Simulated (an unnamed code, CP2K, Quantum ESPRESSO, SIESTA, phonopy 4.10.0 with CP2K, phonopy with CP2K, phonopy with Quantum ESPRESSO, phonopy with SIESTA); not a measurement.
# Y2NF2 (P-3m1): frozen phonons in the unit cell, part 2 of 2

Is this structure of Y2NF2 (P-3m1) stable at the zone centre, and do the programs agree?

Quantum ESPRESSO 7.5; DFT LDA, scalar-relativistic, plane waves, PseudoDojo norm-conserving pseudopotentials (first level; the others are named where they enter).

So far, highest optical zone-centre mode (no LO-TO term) (cm⁻¹): step 5 (force constants by phonopy, Quantum ESPRESSO LDA (own cell)) 485; step 8 (from forces to phonons, SIESTA LDA DZP) 505.

## Step 11: Displaced cells, CP2K LDA DZVP-MOLOPT-SR-GTH

The input, forces.py:

```python
import os
import numpy as np
from ase.io import read, write
from ase.units import Rydberg
from ase.calculators.cp2k import CP2K
from glob import glob

INP = '''&FORCE_EVAL
 &DFT
  &XC
   &XC_FUNCTIONAL PADE
   &END
  &END
  &MGRID
   REL_CUTOFF 60
  &END
  &QS
   EPS_DEFAULT 1E-12
  &END
  &KPOINTS
   SCHEME MONKHORST-PACK 12 12 1
   GAMMA_CENTERED T
  &END
  &SCF
   EPS_SCF 2E-8
   SCF_GUESS ATOMIC
   ADDED_MOS 10
   &DIAGONALIZATION
   &END
   &MIXING
    METHOD BROYDEN_MIXING
    ALPHA 0.2
    NBUFFER 10
   &END
   &SMEAR
    METHOD FERMI_DIRAC
    ELECTRONIC_TEMPERATURE 1160
   &END
  &END
 &END
&END'''

def calculator(label):
    return CP2K(command='mpirun -n 4 cp2k.psmp -s', label=label, xc=None, basis_set='DZVP-MOLOPT-SR-GTH', basis_set_file='BASIS_MOLOPT',
                potential_file='GTH_POTENTIALS', pseudo_potential='GTH-PADE', cutoff=1200 * Rydberg, max_scf=200,
                stress_tensor=False, print_level='MEDIUM', inp=INP)

forces = []
for name in sorted(glob('POSCAR-*')):
    atoms = read(name, format='vasp')
    atoms.calc = calculator(name.replace('POSCAR', 'disp'))
    forces.append(atoms.get_forces())
    print(name, 'energy', round(atoms.get_potential_energy(), 6), 'eV  largest force', round(float(abs(forces[-1]).max()), 5), 'eV/A', flush=True)
    atoms.calc.close()
np.save('forces.npy', np.array(forces))
```

The input, POSCAR:

```
N  Y  F 
 1.0000000000000000
     3.3901107570197442    0.0000000000000000    0.0000000000000000
    -1.6950553785098721    2.9359220372219932    0.0000000000000000
     0.0000000000000000    0.0000000000000000   20.0000000000000000
 N   Y   F  
   1   2   2
Direct
  0.0000000000000000  0.0000000000000000  0.5000000000000000
  0.3333333333333333  0.6666666666666666  0.5655641000000000
  0.6666666666666666  0.3333333333333333  0.4344359000000000
  0.6666666666666666  0.3333333333333333  0.6258078000000000
  0.3333333333333333  0.6666666666666666  0.3741922000000000
```

The input, displace.py:

```python
import phonopy
from phonopy.interface.calculator import read_crystal_structure, write_supercells_with_displacements

cell, info = read_crystal_structure('POSCAR', interface_mode='vasp')
ph = phonopy.Phonopy(cell, supercell_matrix=[1, 1, 1], primitive_matrix='P')
ph.generate_displacements(distance=0.03, is_diagonal=False)
write_supercells_with_displacements('vasp', ph.supercell, ph.supercells_with_displacements)
ph.save('phonopy_disp.yaml')
print(len(ph.supercells_with_displacements), 'displaced supercells of', len(ph.supercell), 'atoms')
```

On the command line:

```sh
$ python displace.py
$ python forces.py
```

Worked out from the results:

- net force left over, by displaced cell: 4.30e-4, 5.20e-4, 2.00e-5, 1.00e-5, 6.00e-5, 0.00324, 0.00694, 0.01651 eV/Å

The largest force components lie between 0.13 and 0.64 eV/Å.

## Step 12: Force constants by phonopy, CP2K LDA DZVP-MOLOPT-SR-GTH

The input, phonons.py:

```python
import numpy as np
import phonopy

ph = phonopy.load('phonopy_disp.yaml', produce_fc=False, is_nac=False)
f = np.load('forces.npy')
ph.forces = f - f.mean(axis=1, keepdims=True)
ph.produce_force_constants()
ph.symmetrize_force_constants()
ph.run_qpoints([[0, 0, 0]])
print('THz', np.round(ph.qpoints.frequencies[0], 3))
ph.set_irreps([0, 0, 0], degeneracy_tolerance=0.05)
ph.show_irreps()
```

On the command line:

```sh
$ python phonons.py
```

Worked out from the results:

```
highest optical zone-centre mode (no LO-TO term) : 484.7 cm⁻¹
lowest optical zone-centre mode                  : 131.3 cm⁻¹
```

No LO-TO term; unit eigenvectors of the mass-weighted matrix. The modes at Γ (shares of kinetic energy by element, %):

| mode | frequency (cm⁻¹) | N % | Y % | F % |
| --- | --- | --- | --- | --- |
| 1 | 0.0 | 6 | 77 | 17 |
| 2 | 0.0 | 6 | 77 | 17 |
| 3 | 0.0 | 6 | 77 | 17 |
| 4 | 131.3 | 0 | 80 | 20 |
| 5 | 131.3 | 0 | 80 | 20 |
| 6 | 214.0 | 0 | 68 | 32 |
| 7 | 263.9 | 0 | 20 | 80 |
| 8 | 263.9 | 0 | 20 | 80 |
| 9 | 271.2 | 0 | 16 | 83 |
| 10 | 271.2 | 0 | 16 | 83 |
| 11 | 373.9 | 11 | 10 | 79 |
| 12 | 408.3 | 0 | 32 | 68 |
| 13 | 469.2 | 93 | 6 | 0 |
| 14 | 469.2 | 93 | 6 | 0 |
| 15 | 484.7 | 83 | 13 | 5 |

The highest optical mode goes from 484.8 cm⁻¹ in the first level to 484.7 cm⁻¹ in the same cell.

## Step 13: Side by side: Quantum ESPRESSO LDA PseudoDojo 72 (own cell) and CP2K LDA DZVP-MOLOPT-SR-GTH 1200

Modes are paired by rank here, not by symmetry.

Numbers from this step:

```
root-mean-square difference : 3.48 cm⁻¹
largest difference          : 4.93 cm⁻¹
```

Mode numbers are those of the first run; the acoustic modes at Γ are left out. Frequencies side by side, by row:

```csv
q (reciprocal lattice),mode,Quantum ESPRESSO LDA PseudoDojo 72 (own cell) (cm⁻¹),CP2K LDA DZVP-MOLOPT-SR-GTH 1200 (cm⁻¹)
0 0 0,4,134.1,131.3
0 0 0,5,134.1,131.3
0 0 0,6,211.8,214
0 0 0,7,267.7,263.9
0 0 0,8,267.7,263.9
0 0 0,9,273.4,271.2
0 0 0,10,273.4,271.2
0 0 0,11,370.2,373.9
0 0 0,12,403.4,408.3
0 0 0,13,474.1,469.2
0 0 0,14,474.1,469.2
0 0 0,15,484.8,484.7
```

The largest difference on the solved modes is 4.9 cm⁻¹, 1.0 % of the first level's highest frequency, between 474 and 469 cm⁻¹ as paired by rank.

## Step 14: All levels side by side

Results are set side by side.

Optical modes at the zone centre, no LO-TO term. Levels:

```csv
level,volume (Å³/atom),highest (cm⁻¹),median (cm⁻¹),lowest optical (cm⁻¹),imaginary modes
Quantum ESPRESSO LDA PseudoDojo 72 (own cell),39.81,484.8,273.4,134.1,0
SIESTA LDA DZP,39.81,504.7,289.7,136.1,0
CP2K LDA DZVP-MOLOPT-SR-GTH 1200,39.81,484.7,271.2,131.3,0
```

The highest mode spans 484.7 to 504.7 cm⁻¹ over the rows.

## Step 15: Results

```
space group after relaxation                                                   : P-3m1
highest and lowest optical mode, Quantum ESPRESSO LDA PseudoDojo 72 (own cell) : 485 and 134 cm⁻¹
highest and lowest optical mode, SIESTA LDA DZP                                : 505 and 136 cm⁻¹
highest and lowest optical mode, CP2K LDA DZVP-MOLOPT-SR-GTH 1200              : 485 and 131 cm⁻¹
highest optical zone-centre mode (no LO-TO term) (first level)                 : 484.8 cm⁻¹
```

With Quantum ESPRESSO LDA the optical modes of Y2NF2 at the zone centre run from 134 to 485 cm⁻¹, so it is stable at Γ. In the first level's cell, CP2K LDA DZVP-MOLOPT-SR-GTH 1200 misses Quantum ESPRESSO LDA PseudoDojo 72 by 0.72 %, and SIESTA LDA DZP, the farthest, misses it by 2.9 % of its highest frequency (root mean square). SIESTA LDA DZP and CP2K LDA DZVP-MOLOPT-SR-GTH 1200 stand 3.4 % apart by the same measure. Where modes are paired by rank, a crossing of modes can hide larger changes than these shares show. No row of the table has an imaginary mode at the zone centre; other wavevectors were not solved. These are harmonic frequencies at zero temperature: anharmonic shifts and linewidths and thermal expansion are left out. The sheet is repeated along c with vacuum between and no cut of the Coulomb interaction. In a metal the frequencies hang on the k mesh and the smearing, most of all near Kohn anomalies. The runs are without spin polarisation, although the cell has an odd electron count or an open d or f shell, so a magnetic state was not tested. The unnamed code's run uses PAW files made for PBE under another functional. The sheet was typed on a prototype. The electrons are smeared by 0.0999611 and 0.1 eV in the forces, which acts like an electron temperature; in a metal or semimetal, modes can move by several per cent with it and with the k mesh.

[Host names and launcher messages were left out of these logs when they were recorded.]

[Logs are printed without paths, hosts, clocks, repeated set-up lines and the standing remarks that a program may print on its own settings, such as how far it seeks lower states.]

[Hosts, paths, dates, database ids (printed as entryN), source tags and the programs' standing remarks are cut or masked in the printed files.]
